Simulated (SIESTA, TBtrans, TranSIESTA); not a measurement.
# 1 layer of Cu in Pt(100), on the host's in-plane sites: electron transport, first of a series, part 2 of 4

Aim: the trend of the conductance over a series that starts from 1 layer of Cu in Pt(100), on the host's in-plane sites. The current runs along the third cell vector; the first and last atoms are layers of the leads.

SIESTA 5.4.2, TranSIESTA 5.4.2 and TBtrans 5.4.2; LDA, numerical atomic orbitals (SZP), PseudoDojo norm-conserving files converted to PSML; Green functions with half-infinite leads (the session's first sound run).

So far. Step 2 (The electrode): SIESTA lists orbital radii in bohr. The longest on the lead's atoms, 6.32 bohr, is 3.34 Å, so two such orbitals overlap up to 6.69 Å; the nearest atoms of layers two apart are 10.12 Å apart. The projectors of the pseudopotentials let the Hamiltonian reach a little farther than the overlap. Step 3 (Self-consistent junction, 0 V, 14 atoms, case layers 1): The open region is not held to a fixed charge; it ends 2.5e-4 electron under neutrality, which is small.

## Step 4: T(E) at 0 V, 14 atoms, case layers 1

This step: LDA, numerical atomic orbitals (SZP), PseudoDojo norm-conserving files converted to PSML; open system by non-equilibrium Green functions (TBtrans 5.4.2).

With the Hamiltonian fixed, the transmission follows on an energy grid along the real axis; no further self-consistency is needed.

Input file TBT.fdf:

```
TS.Voltage 0 eV
%block TBT.k
  18 0 0 0.0
  0 18 0 0.0
  0 0 1 0.0
%endblock TBT.k
%block TBT.Contour.line
  from -1.02 eV to 1.02 eV
  delta 0.04 eV
  method mid-rule
%endblock TBT.Contour.line
TBT.T.Bulk true
TBT.DOS.Gf true
TBT.T.Eig 0
TBT.Elecs.Eta 0.0001 eV
%include DEV.fdf
```

The run is started by

```sh
OMP_NUM_THREADS=1 mpirun -n 4 tbtrans TBT.fdf > s0.tbt0.out
```

The log of the run:

```text
[set-up: chosen lines alone; mixer, timer, moment and ruler lines and repeats of a warning are left out throughout]
                           *  WELCOME TO TBtrans  *
reinit: Reading from file TBT.fdf
reinit: System Label: DEV
tbt: Number of transport k-points = 164
tbt: Electronic temperature (reference)             =  300.0000 K
tbt: No applied bias
tbt:           >> Electrodes <<
tbt: >> Left
tbt:   Chemical shift                               =    0.000000 eV
tbt:   Electronic temperature                       =  300.000000 K
tbt:   Electrode self-energy imaginary Eta          =  0.1000E-03 eV
tbt: >> Right
tbt:   Chemical shift                               =    0.000000 eV
tbt:   Electronic temperature                       =  300.000000 K
tbt:   Electrode self-energy imaginary Eta          =  0.1000E-03 eV
ts:              >> TBtrans contour <<
 Left principal cell is perfect!
 Right principal cell is perfect!
Region (6): [A]-device
  [ 5 -- 10 ]
  [ 1 -- 4 ]
  [ 5 -- 8 ]
  [ 11 -- 14 ]
  [ 7 -- 10 ]
Region (3): [TRI] device region
tbt: [memory] sum of electrode and sparse: 3.237 MB
tbt: Estimated file size of DEV.TBT.nc: 5.911 MB
[...]
Currents (ensure entire Fermi function window):
Left -> Right, V [V] / I [A]:  0.00000     V /  0.00000     A
Left -> Right, V [V] / P [W]:  0.00000     V /  0.00000     W
```

Run time: 41 s. Hardware: 4 MPI ranks of Arm Neoverse V1, shared host; peak memory 0.17 GiB.

This step gave:

```yaml
transmission_at_the_fermi_level: 1.089
open_channels_of_the_lead: 2.059
conductance: 1.103 G₀
conductance_per_area: 1.08e15 S/m²
thermopower: 10.14 μV/K
```

One spin. Transmission against energy, zero at the Fermi level:

```tsv
energy (eV)	transmission
-1.000	1.25
-0.920	1.34
-0.880	1.33
-0.800	1.24
-0.720	1.25
-0.640	1.28
-0.600	1.27
-0.520	1.31
-0.440	1.38
-0.360	1.33
-0.320	1.34
-0.240	1.38
-0.160	1.34
-0.120	1.26
-0.040	1.19
0.000	1.09
0.040	1.05
0.120	0.898
0.160	0.849
0.240	0.787
0.320	0.757
0.360	0.760
0.440	0.730
0.520	0.729
0.600	0.727
0.640	0.727
0.720	0.725
0.800	0.749
0.880	0.762
0.920	0.767
1.000	0.848
```

At the mean Fermi level; k in fractions of b1, b2. Transmission by k, the first 40 of 164 rows:

```tsv
k1	k2	weight	t
-0.4444	0	0.006173	1.537
-0.3889	0	0.006173	1.582
-0.3333	0	0.006173	1.605
-0.2778	0	0.006173	1.567
-0.2222	0	0.006173	1.419
-0.1667	0	0.006173	1.137
-0.1111	0	0.006173	1.566
-0.05556	0	0.006173	1.432
0	0	0.003086	2.26
0.5	0	0.003086	0.503
-0.4444	0.05556	0.006173	1.79e-6
-0.3889	0.05556	0.006173	1.042
-0.3333	0.05556	0.006173	0.9996
-0.2778	0.05556	0.006173	1.352
-0.2222	0.05556	0.006173	1.024
-0.1667	0.05556	0.006173	1.183
-0.1111	0.05556	0.006173	1.443
-0.05556	0.05556	0.006173	1.481
0	0.05556	0.006173	1.432
0.05556	0.05556	0.006173	1.481
0.1111	0.05556	0.006173	1.443
0.1667	0.05556	0.006173	1.183
0.2222	0.05556	0.006173	1.024
0.2778	0.05556	0.006173	1.352
0.3333	0.05556	0.006173	0.9996
0.3889	0.05556	0.006173	1.042
0.4444	0.05556	0.006173	1.79e-6
0.5	0.05556	0.006173	1.171
-0.4444	0.1111	0.006173	0.6682
-0.3889	0.1111	0.006173	1.033
-0.3333	0.1111	0.006173	0.9991
-0.2778	0.1111	0.006173	0.9986
-0.2222	0.1111	0.006173	1.274
-0.1667	0.1111	0.006173	1.429
-0.1111	0.1111	0.006173	1.506
-0.05556	0.1111	0.006173	1.443
0	0.1111	0.006173	1.566
0.05556	0.1111	0.006173	1.443
0.1111	0.1111	0.006173	1.506
0.1667	0.1111	0.006173	1.429
```

Mulliken DOS an atom, one spin over height of the atomic layer and energy from the Fermi level.

Values in states/eV, 22 rows by 6 columns, each cell a mean:
```
0.24 0.20 0.11 0.20 0.24 0.26
0.27 0.25 0.14 0.25 0.28 0.26
0.15 0.11 0.07 0.11 0.14 0.14
0.12 0.10 0.06 0.10 0.12 0.11
0.13 0.12 0.07 0.13 0.12 0.11
0.13 0.12 0.07 0.12 0.12 0.11
0.40 0.20 0.07 0.20 0.16 0.16
0.30 0.22 0.09 0.22 0.27 0.31
0.53 0.31 0.11 0.30 0.48 0.51
0.77 0.54 0.15 0.54 0.69 0.87
1.14 0.79 0.23 0.80 1.04 1.25
1.22 0.85 0.28 0.85 1.11 1.37
1.27 0.94 0.33 0.94 1.17 1.25
1.11 0.84 0.34 0.85 1.04 0.96
0.99 1.17 0.61 1.18 0.94 0.75
0.80 0.90 0.44 0.90 0.76 0.70
0.79 0.85 0.48 0.85 0.76 0.73
0.74 0.83 0.50 0.83 0.71 0.60
0.56 0.76 0.47 0.75 0.54 0.47
0.52 0.67 0.43 0.67 0.51 0.49
0.70 0.99 0.64 0.98 0.68 0.68
0.78 1.05 0.81 1.05 0.75 0.80
```
Columns: height of the atomic layer (Å) from 8.93 to 18.4 (not evenly spaced); rows upwards: energy from the Fermi level (eV) from -1 to 1.

One spin. Table of open channels of the lead by energy, zero at the Fermi level:

energy (eV), open channels of the lead and a bar from the least value:
```
   -1.000       2.10 ######################
   -0.920       2.15 ######################
   -0.800       1.89 ##################
   -0.720       1.91 ###################
   -0.600       2.02 ####################
   -0.520       2.15 ######################
   -0.440       2.34 ##########################
   -0.320       2.18 #######################
   -0.240       2.46 ############################
   -0.160       2.61 ##############################
   -0.040       2.33 #########################
    0.000       2.06 #####################
    0.040       2.03 ####################
    0.160       1.45 ###########
    0.240       1.13 ######
    0.320       1.03 ####
    0.440       0.78 
    0.520       0.78 
    0.600       0.78 
    0.720       0.78 
    0.800       0.83 #
    0.920       0.85 #
    1.000       0.98 ###
```

One spin; device region. The density of states, device by energy, zero at the Fermi level; read off at these points:

```tsv
energy (eV)	density of states, device (states/eV)
-1.000	5.86
-0.920	5.94
-0.880	4.40
-0.800	3.30
-0.720	3.33
-0.640	3.56
-0.600	3.65
-0.560	5.95
-0.520	3.71
-0.440	4.14
-0.360	8.28
-0.320	4.09
-0.240	5.05
-0.160	6.11
-0.120	5.83
-0.040	5.85
0.000	5.48
0.040	5.39
0.120	3.76
0.160	3.21
0.240	2.15
0.320	1.27
0.360	1.54
0.440	1.18
0.520	0.633
0.600	0.762
0.640	0.620
0.720	0.617
0.800	0.807
0.880	0.844
0.920	2.96
1.000	1.06
```

The conductance is 1.10 G0. By hand: With G0 = 2e²/h = 77.48 µS, G = 1.10 × 77.48 µS = 85.5 µS, a resistance of 11.7 kΩ a cell. Mott's formula S = −(π²k²T/3e) d ln T/dE has the factor 7.33 µV/K × eV at 300 K; T(−0.05 eV) = 1.195 and T(+0.05 eV) = 1.033 give a slope of -1.45 per eV and S ≈ 10.7 µV/K, against 10.1 from the full integral. Per area that is a resistance of 9.2e-4 Ω µm², or 0.442 fΩ m² once the contact resistance of the lead's 2.118 channels (thermal mean) is taken off.

## Step 5: The junction at zero bias, 14 atoms, case layers 2

This step: LDA, numerical atomic orbitals (SZP), PseudoDojo norm-conserving files converted to PSML; open system by non-equilibrium Green functions (TranSIESTA 5.4.2).

System of this step: 2 layers of Cu in Pt(100), on the host's in-plane sites. The cell holds 14 atoms: 12 Pt and 2 Cu. Its edges and angles: a = 2.807 Å, b = 2.807 Å, c = 26.880 Å, α = 90.0°, β = 90.0°, γ = 90.0°. Regions: left electrode layer, 4 atoms (4 Pt); scattering region, 6 atoms (4 Pt and 2 Cu); right electrode layer, 4 atoms (4 Pt). The structure's axis is c.

Changed here: layers 2.

Input file DEV.fdf:

```
SystemLabel DEV
NumberOfAtoms 14
NumberOfSpecies 2
%block ChemicalSpeciesLabel
  1 78 Pt
  2 29 Cu
%endblock ChemicalSpeciesLabel
LatticeConstant 1.0 Ang
%block LatticeVectors
  2.807214 0.000000 0.000000
  0.000000 2.807214 0.000000
  0.000000 0.000000 26.880012
%endblock LatticeVectors
AtomicCoordinatesFormat Ang
%block AtomicCoordinatesAndAtomicSpecies
  0.000000 0.000000 0.992500 1
  1.403607 1.403607 2.977500 1
  0.000000 0.000000 4.962500 1
  1.403607 1.403607 6.947500 1
  0.000000 0.000000 8.932500 1
  1.403607 1.403607 10.917500 1
  0.000000 0.000000 12.675003 2
  1.403607 1.403607 14.205009 2
  0.000000 0.000000 15.962512 1
  1.403607 1.403607 17.947512 1
  0.000000 0.000000 19.932512 1
  1.403607 1.403607 21.917512 1
  0.000000 0.000000 23.902512 1
  1.403607 1.403607 25.887512 1
%endblock AtomicCoordinatesAndAtomicSpecies
XC.Functional LDA
XC.Authors PW92
PAO.BasisSize SZP
PAO.EnergyShift 0.01 Ry
PAO.SplitNorm 0.15
Mesh.Cutoff 300 Ry
ElectronicTemperature 300 K
Spin non-polarized
MaxSCFIterations 200
SCF.MustConverge true
SCF.DM.Tolerance 0.002
SCF.H.Tolerance 0.03 eV
TS.SCF.DM.Tolerance 0.0001
TS.SCF.H.Tolerance 2.205e-04 Ry
SCF.Mixer.Method Pulay
SCF.Mixer.Weight 0.05
SCF.Mixer.History 10
WriteMullikenPop 1
%block kgrid.MonkhorstPack
  10 0 0 0.0
  0 10 0 0.0
  0 0 2 0.0
%endblock kgrid.MonkhorstPack
%block TS.Elecs
  Left
  Right
%endblock TS.Elecs
%block TS.Elec.Left
  HS ELEC.TSHS
  DM-init bulk
  chemical-potential Left
  semi-inf-direction -A3
  electrode-position 1
  bulk true
  Eta 0.0001 eV
  Out-of-core true
  tbt.Out-of-core false
%endblock TS.Elec.Left
%block TS.Elec.Right
  HS ELEC.TSHS
  DM-init bulk
  chemical-potential Right
  semi-inf-direction +A3
  electrode-position end -1
  bulk true
  Eta 0.0001 eV
  Out-of-core true
  tbt.Out-of-core false
%endblock TS.Elec.Right
%block TS.ChemPots
  Left
  Right
%endblock TS.ChemPots
%block TS.ChemPot.Left
  mu V/2
  contour.eq
    begin
      C-Left
      T-Left
    end
%endblock TS.ChemPot.Left
%block TS.Contour.C-Left
  part circle
  from -130.0 eV + V/2 to -10 kT + V/2
  points 40
  method g-legendre
%endblock TS.Contour.C-Left
%block TS.Contour.T-Left
  part tail
  from prev to inf
  points 10
  method g-fermi
%endblock TS.Contour.T-Left
%block TS.ChemPot.Right
  mu -V/2
  contour.eq
    begin
      C-Right
      T-Right
    end
%endblock TS.ChemPot.Right
%block TS.Contour.C-Right
  part circle
  from -130.0 eV - V/2 to -10 kT - V/2
  points 40
  method g-legendre
%endblock TS.Contour.C-Right
%block TS.Contour.T-Right
  part tail
  from prev to inf
  points 10
  method g-fermi
%endblock TS.Contour.T-Right
TS.Elecs.Neglect.Principal true
TS.Contours.Eq.Pole 2.5 eV
%block TS.Contours.nEq
  neq
%endblock TS.Contours.nEq
%block TS.Contour.nEq.neq
  part line
  from -|V|/2 - 5 kT to |V|/2 + 5 kT
  delta 0.02 eV
  method mid-rule
%endblock TS.Contour.nEq.neq
Diag.ParallelOverK true
SaveElectrostaticPotential true
DM.UseSaveDM true
SolutionMethod transiesta
TS.Voltage 0 eV
TS.SCF.dQ.Converge false
TS.Contours.nEq.Eta 0.005 eV
```

The run is started by

```sh
OMP_NUM_THREADS=1 mpirun -n 4 siesta DEV.fdf > s1.scf0.out
```

The log of the run:

```text
[...]
initatomlists: Number of atoms, orbitals, and projectors:     14   182   420
siesta: k-grid: Number of k-points = 116
ts: Voltage                                         =    0.0000 Volts
Attempting to read DM, EDM from TSDE file... Failed...
Attempting to read DM from file... Failed...
InitMesh: MESH = 30 x 30 x 288 = 259200
[...]
iscf     Eharris(eV)        E_KS(eV)     FreeEng(eV)     dDmax    Ef(eV) dHmax(eV)
[...]
ts-scf:   13   -62717.417789   -62717.457446   -62717.457446  0.000436 -3.261191  0.070323
[...]
ts-scf:   15   -62717.458951   -62717.463742   -62717.463742  0.000118 -3.261191  0.001076
ts-q:   109.237    71.229     0.767    71.229     0.767 -0.117E-03
ts-scf:   16   -62717.464513   -62717.464118   -62717.464118  0.000008 -3.261191  0.001667
[...]
SCF Convergence by DM+H criterion
max |DM_out - DM_in|         :     0.0000075525
max |H_out - H_in|      (eV) :     0.0016671401
     Q(TS) - Q(dev)          :    -0.0001169189
SCF cycle converged after 16 iterations
Total charge                  [Q]  :    253.99988
Excess charge                [dQ]  : -1.16919E-04
siesta:         Total =  -52966.071695
siesta:         Fermi =      -3.261191
Job completed
```

Run time: 1.7 min. Hardware: 4 MPI ranks; peak memory 0.78 GiB.

The open region is not held to a fixed charge; it ends 1.2e-4 electron under neutrality, which is small.

## Step 6: T(E) at 0 V, 14 atoms, case layers 2

This step: LDA, numerical atomic orbitals (SZP), PseudoDojo norm-conserving files converted to PSML; open system by non-equilibrium Green functions (TBtrans 5.4.2).

TBT.fdf is that of step 4.

The run is started by

```sh
OMP_NUM_THREADS=1 mpirun -n 4 tbtrans TBT.fdf > s1.tbt0.out
```

The log of the run:

```text
[set-up: chosen lines alone; mixer, timer, moment and ruler lines and repeats of a warning are left out throughout]
                           *  WELCOME TO TBtrans  *
reinit: Reading from file TBT.fdf
reinit: System Label: DEV
tbt: Number of transport k-points = 164
tbt: Electronic temperature (reference)             =  300.0000 K
tbt: No applied bias
tbt:           >> Electrodes <<
tbt: >> Left
tbt:   Chemical shift                               =    0.000000 eV
tbt:   Electronic temperature                       =  300.000000 K
[...]
tbt:   Chemical shift                               =    0.000000 eV
tbt:   Electronic temperature                       =  300.000000 K
tbt:   Electrode self-energy imaginary Eta          =  0.1000E-03 eV
ts:              >> TBtrans contour <<
 Left principal cell is perfect!
 Right principal cell is perfect!
Region (6): [A]-device
  [ 5 -- 10 ]
  [ 1 -- 4 ]
  [ 5 -- 8 ]
  [ 11 -- 14 ]
  [ 7 -- 10 ]
Region (3): [TRI] device region
tbt: [memory] sum of electrode and sparse: 3.268 MB
tbt: Estimated file size of DEV.TBT.nc: 5.911 MB
[...]
Currents (ensure entire Fermi function window):
Left -> Right, V [V] / I [A]:  0.00000     V /  0.00000     A
Left -> Right, V [V] / P [W]:  0.00000     V /  0.00000     W
```

The job ended after 41 s (4 MPI ranks; peak memory 0.18 GiB).

One spin. The transmission by energy, zero at the Fermi level:

energy (eV), transmission and a bar from the least value:
```
   -1.000      0.872 ###########################
   -0.920      0.897 ##############################
   -0.800      0.841 ######################
   -0.720      0.846 #######################
   -0.600      0.779 ##############
   -0.520      0.746 ##########
   -0.440      0.826 ####################
   -0.360      0.835 ######################
   -0.320      0.833 #####################
   -0.240      0.790 ################
   -0.160      0.786 ###############
   -0.040      0.698 ###
    0.000      0.699 ###
    0.040      0.704 ####
    0.080      0.716 ######
    0.160      0.682 #
    0.240      0.676 
    0.320      0.675 
    0.440      0.695 ###
    0.520      0.696 ###
    0.600      0.697 ###
    0.720      0.700 ###
    0.800      0.725 #######
    0.920      0.735 ########
    1.000      0.813 ###################
```

The conductance is 0.700 G0, 0.63 times that of the case layers 1. Per area that is a resistance of 0.00145 Ω µm², or 0.972 fΩ m² once the contact resistance of the lead's 2.118 channels (thermal mean) is taken off.

## Step 7: Self-consistent junction, 0 V, 16 atoms, case layers 3

This step: LDA, numerical atomic orbitals (SZP), PseudoDojo norm-conserving files converted to PSML; open system by non-equilibrium Green functions (TranSIESTA 5.4.2).

System of this step: 3 layers of Cu in Pt(100), on the host's in-plane sites. The cell holds 16 atoms: 13 Pt and 3 Cu. Its edges and angles: a = 2.807 Å, b = 2.807 Å, c = 30.395 Å, α = 90.0°, β = 90.0°, γ = 90.0°. Regions: left electrode layer, 4 atoms (4 Pt); scattering region, 8 atoms (5 Pt and 3 Cu); right electrode layer, 4 atoms (4 Pt). The structure's axis is c.

Changed here: layers 3.

DEV.fdf, as its differences from that of step 5:

```diff
@@ -1,3 +1,3 @@
 SystemLabel DEV
-NumberOfAtoms 14
+NumberOfAtoms 16
 NumberOfSpecies 2
@@ -11,3 +11,3 @@
   0.000000 2.807214 0.000000
-  0.000000 0.000000 26.880012
+  0.000000 0.000000 30.395018
 %endblock LatticeVectors
@@ -23,8 +23,10 @@
   1.403607 1.403607 14.205009 2
-  0.000000 0.000000 15.962512 1
-  1.403607 1.403607 17.947512 1
-  0.000000 0.000000 19.932512 1
-  1.403607 1.403607 21.917512 1
-  0.000000 0.000000 23.902512 1
-  1.403607 1.403607 25.887512 1
+  0.000000 0.000000 15.735015 2
+  1.403607 1.403607 17.492518 1
+  0.000000 0.000000 19.477518 1
+  1.403607 1.403607 21.462518 1
+  0.000000 0.000000 23.447518 1
+  1.403607 1.403607 25.432518 1
+  0.000000 0.000000 27.417518 1
+  1.403607 1.403607 29.402518 1
 %endblock AtomicCoordinatesAndAtomicSpecies
```

The run is started by

```sh
OMP_NUM_THREADS=1 mpirun -n 4 siesta DEV.fdf > s2.scf0.out
```

The log of the run:

```text
[...]
initatomlists: Number of atoms, orbitals, and projectors:     16   208   470
siesta: k-grid: Number of k-points = 116
ts: Voltage                                         =    0.0000 Volts
Attempting to read DM, EDM from TSDE file... Failed...
Attempting to read DM from file... Failed...
InitMesh: MESH = 30 x 30 x 320 = 288000
[...]
iscf     Eharris(eV)        E_KS(eV)     FreeEng(eV)     dDmax    Ef(eV) dHmax(eV)
[...]
ts-scf:   11   -71426.217055   -71426.211808   -71426.211808  0.000390 -3.264325  0.109807
[...]
ts-scf:   13   -71426.206733   -71426.212465   -71426.212465  0.000231 -3.264325  0.001408
ts-q:   146.230    71.229     0.767    71.229     0.774 -0.135E-03
ts-scf:   14   -71426.213483   -71426.212974   -71426.212974  0.000012 -3.264325  0.001138
[...]
SCF Convergence by DM+H criterion
max |DM_out - DM_in|         :     0.0000116893
max |H_out - H_in|      (eV) :     0.0011383818
     Q(TS) - Q(dev)          :    -0.0001349878
SCF cycle converged after 14 iterations
Total charge                  [Q]  :    290.99987
Excess charge                [dQ]  : -1.34988E-04
siesta:         Total =  -61674.820551
siesta:         Fermi =      -3.264325
Job completed
```

Elapsed: 2 min, on 4 MPI ranks; peak memory 0.8 GiB.

The open region is not held to a fixed charge; it ends 1.4e-4 electron under neutrality, which is small.

## Step 8: Transmission at zero bias, 16 atoms, case layers 3

This step: LDA, numerical atomic orbitals (SZP), PseudoDojo norm-conserving files converted to PSML; open system by non-equilibrium Green functions (TBtrans 5.4.2).

TBT.fdf is that of step 6.

The run is started by

```sh
OMP_NUM_THREADS=1 mpirun -n 4 tbtrans TBT.fdf > s2.tbt0.out
```

The log of the run:

```text
[set-up: chosen lines alone; mixer, timer, moment and ruler lines and repeats of a warning are left out throughout]
                           *  WELCOME TO TBtrans  *
reinit: Reading from file TBT.fdf
reinit: System Label: DEV
tbt: Number of transport k-points = 164
tbt: Electronic temperature (reference)             =  300.0000 K
tbt: No applied bias
tbt:           >> Electrodes <<
tbt: >> Left
tbt:   Chemical shift                               =    0.000000 eV
tbt:   Electronic temperature                       =  300.000000 K
[...]
tbt:   Chemical shift                               =    0.000000 eV
tbt:   Electronic temperature                       =  300.000000 K
tbt:   Electrode self-energy imaginary Eta          =  0.1000E-03 eV
ts:              >> TBtrans contour <<
 Left principal cell is perfect!
 Right principal cell is perfect!
Region (8): [A]-device
  [ 5 -- 12 ]
  [ 1 -- 4 ]
  [ 5 -- 8 ]
  [ 13 -- 16 ]
  [ 9 -- 12 ]
Region (3): [TRI] device region
tbt: [memory] sum of electrode and sparse: 3.648 MB
tbt: Estimated file size of DEV.TBT.nc: 6.741 MB
[...]
Currents (ensure entire Fermi function window):
Left -> Right, V [V] / I [A]:  0.00000     V /  0.00000     A
Left -> Right, V [V] / P [W]:  0.00000     V /  0.00000     W
```

Elapsed: 42 s, on 4 MPI ranks; peak memory 0.18 GiB.

One spin. The transmission by energy, zero at the Fermi level:

energy (eV), transmission and a bar from the least value:
```
   -1.000      0.697 #####
   -0.920      0.724 #########
   -0.880      0.742 ############
   -0.800      0.722 #########
   -0.720      0.711 #######
   -0.640      0.719 #########
   -0.600      0.723 #########
   -0.520      0.753 #############
   -0.440      0.845 ###########################
   -0.360      0.869 ##############################
   -0.320      0.824 ########################
   -0.240      0.813 ######################
   -0.160      0.781 #################
   -0.120      0.731 ##########
   -0.040      0.680 ###
    0.000      0.702 ######
    0.040      0.699 ######
    0.120      0.671 ##
    0.160      0.665 #
    0.240      0.660 
    0.320      0.660 
    0.360      0.683 ###
    0.440      0.670 #
    0.520      0.665 #
    0.600      0.663 
    0.640      0.661 
    0.720      0.659 
    0.800      0.701 ######
    0.880      0.686 ####
    0.920      0.682 ###
    1.000      0.759 ##############
```

The conductance is 0.697 G0, 0.63 times that of the case layers 1. Per area that is a resistance of 0.00146 Ω µm², or 0.979 fΩ m² once the contact resistance of the lead's 2.118 channels (thermal mean) is taken off.

(Part 2 of 4 ends here.)

[Logs are printed without paths, hosts, clocks, repeated set-up lines and the standing remarks that a program may print on its own settings, such as how far it seeks lower states.]

[Hosts, paths, dates, database ids (printed as entryN), source tags and the programs' standing remarks are cut or masked in the printed files.]

[The hand estimate by Mott's formula is printed only where it lies within 25 % of the full integral.]
